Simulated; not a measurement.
**CaBe2AsN (built on the sites of a database entry of CaBe2As2): a soft mode frozen in**

Aim: this structure of CaBe2AsN (built on the sites of a database entry of CaBe2As2) is to be tested for unstable modes, and one is followed downhill.

Main program and level: unnamed code; DFT PBEsol, scalar-relativistic, plane waves, PseudoDojo norm-conserving pseudopotentials.

This is a report of a sequence of runs, with most program output left out.

The structure was built from a prototype and need not be the compound's stable phase.

**1. The structure**

It takes space group P3m1 (No. 156, trigonal). The conventional cell has a = 3.495 Å, b = 3.495 Å, c = 6.152 Å, α = 90.00°, β = 90.00°, γ = 120.00°. Nearest to Ca lie 3 N at 2.51 Å and 3 As at 2.83 Å and 3 Be at 2.84 Å. Be has 3 N at 2.08 Å and 1 As at 2.17 Å nearest. Be has 1 N at 1.75 Å and 3 As at 2.22 Å nearest. As has 4 Be at 2.17 to 2.22 Å and 3 Ca at 2.83 Å nearest. Nearest to N lie 4 Be at 1.75 to 2.08 Å and 3 Ca at 2.51 Å. Farther neighbours and most contacts between anions are not listed.

**2. Response at finite wavevector**

The cell comes from relaxations at this level that are not shown. The mesh has a single point along some directions, so zone-edge points there are not solved. Linear response on a 2×2×1 q mesh gives force constants as far as a supercell of that size would.

Input file input.yaml:

```yaml
crystal:
  lattice:
    - [3.4949842645, -2.6932e-06, 0.0]
    - [-1.7474897999, 3.0267465055, 0.0]
    - [0.0, 0.0, 6.1523135518]
  atoms:
    - { symbol: Ca, position: [0.0, 0.0, 0.0461305416] }
    - { symbol: Be, position: [0.6666666667, 0.3333333333, 0.3703774147] }
    - { symbol: Be, position: [0.3333333333, 0.6666666667, 0.5726156264] }
    - { symbol: As, position: [0.6666666667, 0.3333333333, 0.7224879148] }
    - { symbol: "N", position: [0.3333333333, 0.6666666667, 0.2883885026] }
kpoints:
  mp_grid: { grid: [12, 12, 6] }
hamiltonian:
  xc: pbesol
  pseudopotentials: { kind: nc, accuracy: standard }
scf:
  occupations: { method: methfessel_paxton, width: 0.2 }
output:
  eigenvalues: true
phonons:
  method: dfpt
  qmesh: [2, 2, 1]
  temperatures: { t_max: 1000, t_step: 50 }
  qpath:
    path:
      - [[0.0, 0.0, 0.0], [0.5, 0.0, 0.0], [0.33333333, 0.33333333, 0.0], [0.0, 0.0, 0.0], [0.0, 0.0, 0.5], [0.5, 0.0, 0.5], [0.33333333, 0.33333333, 0.5], [0.0, 0.0, 0.5]]
      - [[0.5, 0.0, 0.5], [0.5, 0.0, 0.0]]
      - [[0.33333333, 0.33333333, 0.5], [0.33333333, 0.33333333, 0.0]]
    npoints: 10
```

The run is started by

```sh
dft run input.yaml --threads 8 --pin off --max-ram 14336MiB --backend cpu --events-out ev --progress --plain --runs-dir out
```

Wall time 17 min (8 threads of Arm Neoverse N1, shared host); peak memory 5.7 GiB.

This step gave:

```
volume per atom                                               : 13.02 Å³
gap on the k-mesh                                             : 0 eV
sum-rule residual before enforcement                          : 6.63e-5 eV/Å²
point group                                                   : 3m
highest optical mode at the zone centre (no LO-TO term)       : 650.4 cm⁻¹
lowest optical zone-centre mode                               : -41.17 cm⁻¹
lowest mode on the q mesh (acoustic modes at Γ apart)         : -307.5 cm⁻¹
highest frequency at a solved wavevector (no LO-TO term at Γ) : 657.1 cm⁻¹
```

Frequencies (cm⁻¹) solved at each irreducible wavevector; negative means imaginary. Frequencies by wavevector, by row:

| q in reciprocal lattice units | star | mode 1 | mode 2 | mode 3 | mode 4 | mode 13 | mode 14 | mode 15 |
| --- | --- | --- | --- | --- | --- | --- | --- | --- |
| 0 0 0 | 1 | -41.2 | -41.2 | 0 | 0 | 531 | 579.4 | 650.4 |
| 0 -0.5 0 | 3 | -307.5 | -152.1 | 122.2 | 193 | 564.6 | 602.9 | 657.1 |

Symmetry leaves 2 wavevectors to solve. The lowest mode among them, the acoustic zeros apart, lies at q = (0, -0.5, 0) and is imaginary, 307.5i cm⁻¹, so the energy falls along it.

**3. The mode frozen in, largest atomic shift 0 Å**

The mode followed lies at q = (0, -0.5, 0) with frequency 307.5i cm⁻¹, the softest among the wavevectors solved. At small amplitude the distorted cell has space group no. 7 by a symmetry search on the positions. The undistorted cell that holds it gives the zero of energy on the same k mesh.

System of this step: CaBe2AsN (built on the sites of a database entry of CaBe2As2). Symmetry: P3m1, No. 156, trigonal system. Conventional cell: a = 3.495 Å, b = 3.495 Å, c = 6.152 Å, α = 90.00°, β = 90.00°, γ = 120.00°. Nearest to Ca lie 3 N at 2.51 Å and 3 As at 2.83 Å and 3 Be at 2.84 Å. Nearest to Be lie 3 N at 2.08 Å and 1 As at 2.17 Å. Nearest to Be lie 1 N at 1.75 Å and 3 As at 2.22 Å. Nearest to As lie 4 Be at 2.17 to 2.22 Å and 3 Ca at 2.83 Å. Nearest to N lie 4 Be at 1.75 to 2.08 Å and 3 Ca at 2.51 Å. Farther neighbours and most contacts between anions are not listed.

Input file input.yaml:

```yaml
crystal:
  lattice:
    - [3.4949842645, -2.6932e-06, 0.0]
    - [4.6648e-06, 6.0534903178, 0.0]
    - [0.0, 0.0, 6.1523135518]
  atoms:
    - { symbol: Ca, position: [0.5, 0.5, 0.0461305416] }
    - { symbol: Ca, position: [0.0, 0.0, 0.0461305416] }
    - { symbol: Be, position: [0.5, 0.1666666667, 0.3703774147] }
    - { symbol: Be, position: [1.0, 0.6666666667, 0.3703774147] }
    - { symbol: Be, position: [0.0, 0.3333333333, 0.5726156264] }
    - { symbol: Be, position: [0.5, 0.8333333333, 0.5726156264] }
    - { symbol: As, position: [0.5, 0.1666666667, 0.7224879148] }
    - { symbol: As, position: [1.0, 0.6666666667, 0.7224879148] }
    - { symbol: "N", position: [0.0, 0.3333333333, 0.2883885026] }
    - { symbol: "N", position: [0.5, 0.8333333333, 0.2883885026] }
kpoints:
  mp_grid: { grid: [10, 6, 6] }
hamiltonian:
  xc: pbesol
  pseudopotentials: { kind: nc, accuracy: standard }
scf:
  occupations: { method: methfessel_paxton, width: 0.2 }
output:
  forces: true
  stress: true
  eigenvalues: true
```

The job ended after 70 s (8 threads; peak memory 2.5 GiB).

Numbers from this step:

```yaml
pressure: 0.009860 GPa
energy_from_the_undistorted_cell: 0 meV/atom
```

The run ends at a pressure of 0.01 GPa, with forces up to 0.012 eV/Å.

**4. The mode frozen in, largest atomic shift 0.32 Å**

The atoms are moved along the unstable eigenvector, the largest shift by 0.32 Å, with the cell fixed.

input.yaml, the sections that differ from step 3:

```yaml
crystal:
  lattice:
    - [3.4949842645, -2.6932e-06, 0.0]
    - [4.6648e-06, 6.0534903178, 0.0]
    - [0.0, 0.0, 6.1523135518]
  atoms:
    - { symbol: Ca, position: [0.4935513584, 0.5, 0.0461305416] }
    - { symbol: Ca, position: [0.0064486416, 0.0, 0.0461305416] }
    - { symbol: Be, position: [0.5915597828, 0.1666666667, 0.3703774147] }
    - { symbol: Be, position: [0.9084402172, 0.6666666667, 0.3703774147] }
    - { symbol: Be, position: [0.0133535539, 0.3333333333, 0.5726156264] }
    - { symbol: Be, position: [0.4866464461, 0.8333333333, 0.5726156264] }
    - { symbol: As, position: [0.5038559271, 0.1666666667, 0.7224879148] }
    - { symbol: As, position: [0.9961440729, 0.6666666667, 0.7224879148] }
    - { symbol: "N", position: [-0.0637703784, 0.3333333333, 0.2883885026] }
    - { symbol: "N", position: [0.5637703784, 0.8333333333, 0.2883885026] }
# kpoints, hamiltonian, scf, output: as in step 3
```

The job ended after 70 s (8 threads; peak memory 2.5 GiB).

This step gave:

- pressure: 3.137 GPa
- energy from the undistorted cell: -21.95 meV/atom

The energy, extrapolated to zero smearing, is -21.95 meV/atom against the undistorted cell.

The run ends at a pressure of 3.14 GPa, with forces up to 0.85 eV/Å.

**5. Energy along the mode, all amplitudes (two of the runs are shown above)**

An imaginary frequency means negative curvature, so the energy should fall and then rise again as anharmonic terms take over.

Numbers from this step:

```yaml
depth_at_the_lowest_point_sampled: 21.95 meV/atom
largest_atomic_shift_at_that_point: 0.32 Å
```

The energy from the parent by largest atomic shift:

| largest atomic shift (Å) | energy from the parent (meV/atom) |
| --- | --- |
| 0.000 | 0 |
| 0.040 | -0.938 |
| 0.080 | -3.56 |
| 0.140 | -9.61 |
| 0.220 | -18.6 |
| 0.320 | -21.9 |
| 0.450 | 15.9 |

Displacement at unit largest shift by atom:

| atom | x (Å) | y (Å) | z (Å) | size |
| --- | --- | --- | --- | --- |
| Ca1 | -0.07 | 0.00 | 0.00 | 0.07 |
| Ca2 | 0.07 | 0.00 | 0.00 | 0.07 |
| Be3 | 1.00 | 0.00 | 0.00 | 1.00 |
| Be4 | -1.00 | 0.00 | 0.00 | 1.00 |
| Be5 | 0.15 | 0.00 | 0.00 | 0.15 |
| Be6 | -0.15 | 0.00 | 0.00 | 0.15 |
| As7 | 0.04 | 0.00 | 0.00 | 0.04 |
| As8 | -0.04 | 0.00 | 0.00 | 0.04 |
| N9 | -0.70 | 0.00 | 0.00 | 0.70 |
| N10 | 0.70 | 0.00 | 0.00 | 0.70 |

The lowest of the steps tried is at 0.32 Å, 21.9 meV/atom below the parent; the bottom of the well need not coincide with a step.

**6. Relaxation from the frozen mode**

Starting from the lowest point found, all atoms and the cell are let go, so that strain and other modes of the same symmetry can join in.

input.yaml: that of step 4 with these lines changed.

```diff
@@ -27 +27,6 @@
   eigenvalues: true
+relax:
+  adjacent_minimum: "off"
+  f_tol: 0.002
+  max_steps: 120
+  cell: { stress_tol: 0.03 }
```

Elapsed: 23 min, on 8 threads; peak memory 3.1 GiB; 3 h of CPU time.

The steps of the relaxation:

| step | energy less that of the first step (eV) | largest force component (eV/Å) | pressure (GPa) | volume (Å³) |
| --- | --- | --- | --- | --- |
| 1 | 0.0000 | 0.6693 | 3.14 | 130.16 |
| 2 | -0.3013 | 0.8116 | -0.05 | 135.28 |
| 3 | -0.6434 | 0.5784 | -2.08 | 138.86 |
| 4 | -0.6789 | 0.9082 | 0.09 | 137.79 |
| 5 | -0.8295 | 0.2946 | -0.74 | 140.65 |
| 6 | -0.7928 | 0.3598 | 0.92 | 136.97 |
| 7 | -0.8921 | 0.0927 | -0.05 | 139.23 |
| 8 | -0.8938 | 0.0471 | -0.07 | 139.82 |
| 9 | -0.8948 | 0.0176 | -0.04 | 139.74 |
| 10 | -0.8949 | 0.0029 | -0.01 | 139.76 |
| 11 | -0.8949 | 0.0010 | 0.00 | 139.75 |
| 12* | -0.9125 | 0.0010 | 0.35 | 139.75 |
| 13 | -0.9166 | 0.0269 | -0.01 | 140.85 |
| 14 | -0.9150 | 0.0634 | -0.02 | 141.21 |
| 15 | -0.9174 | 0.0162 | 0.03 | 141.04 |
| 16 | -0.9175 | 0.0066 | 0.00 | 141.25 |
| 17 | -0.9175 | 0.0044 | 0.01 | 141.28 |
| 18 | -0.9175 | 0.0012 | -0.01 | 141.29 |
| 19* | -0.9177 | 0.0012 | -0.01 | 141.29 |

Relaxation steps marked * repeat the geometry before them on a plane-wave basis chosen anew for their cell, so energy and pressure can jump there. Relaxation steps 6, 14 were tried and not accepted.

The run keeps the 2 symmetry operations that it works with, so distortions that break them were not tested.

| cell as run | before | after | change |
| --- | --- | --- | --- |
| a (Å) | 3.495 | 3.918 | +12.1 % |
| b (Å) | 6.053 | 5.963 | -1.5 % |
| c (Å) | 6.152 | 6.048 | -1.7 % |
| α (°) | 90.00 | 90.13 | +0.1 % |
| volume (Å³/atom) | 13.02 | 14.13 | +8.5 % |

The atoms that moved most (Å, as changes of fractional coordinates times the final cell):

| atom | dx | dy | dz | length |
| --- | --- | --- | --- | --- |
| Be3 | 0.254 | -0.269 | 0.033 | 0.371 |
| Be4 | -0.254 | -0.269 | 0.033 | 0.371 |
| N9 | -0.250 | 0.108 | 0.033 | 0.275 |
| N10 | 0.250 | 0.108 | 0.033 | 0.275 |
| Ca1 | -0.041 | 0.133 | -0.050 | 0.148 |
| Ca2 | 0.041 | 0.133 | -0.050 | 0.148 |
| As8 | 0.028 | 0.039 | -0.022 | 0.053 |
| As7 | -0.028 | 0.039 | -0.022 | 0.053 |

The relaxed structure:

```
Ca Be As N
1.0
     3.91768    0.00000    0.00000
     0.00000    5.96327   -0.00696
     0.00000   -0.00707    6.04780
Ca Be As N
2 4 2 2
Cartesian
  1.8927 3.1145 0.2250
  0.0662 0.1328 0.2285
  2.5718 0.7225 2.2718
  3.3047 3.7041 2.2683
  0.0029 1.9722 3.4667
  1.9560 4.9538 3.4632
  1.9462 1.0280 4.3466
  3.9303 4.0096 4.3431
  -0.5002 2.0936 1.7750
  2.4590 5.0753 1.7716
```

Numbers from this step:

```
pressure        : -0.009179 GPa
volume per atom : 14.13 Å³
```

The distorted start has space group Pc; the relaxation ends in Pc.

**7. Outcome**

```json
{
 "unstable mode of the parent": "q = (0, -0.5, 0), 308i cm⁻¹",
 "depth at the lowest point sampled": "21.9 meV/atom",
 "largest atomic shift at that point": "0.32 Å",
 "space group reached (within 0.01 Å)": "Pc",
 "energy gained over the parent (first relaxation, on the mesh of the frozen mode)": "114 meV/atom",
 "volume per atom, phase reached": "14.1 Å³"
}
```

Along this mode the structure falls into Pc, 114 meV/atom below the parent. At the parent's cell the well is 21.95 meV/atom deep on the steps tried, with its lowest point at a shift of 0.32 Å. Relaxing atoms and cell changes the gain by +91.77 meV/atom against the lowest step (energies at zero smearing). Most of the total comes from this relaxation. The modes of the phase reached were not computed on this path. Each path keeps the symmetry of its pattern, so a lower phase may lie along a pattern not tried. The q mesh is too sparse to interpolate, so only the solved wavevectors are given. With no gap, or one that is small against the smearing, the frequencies hang on the k mesh and the smearing, most of all near Kohn anomalies. The starting cell was built on a prototype and not taken from a measurement, so the phase need not exist.

[Logs are printed without paths, hosts, clocks, repeated set-up lines and the standing remarks that a program may print on its own settings, such as how far it seeks lower states.]

[Hosts, paths, dates, database ids (printed as entryN), source tags and the programs' standing remarks are cut or masked in the printed files.]
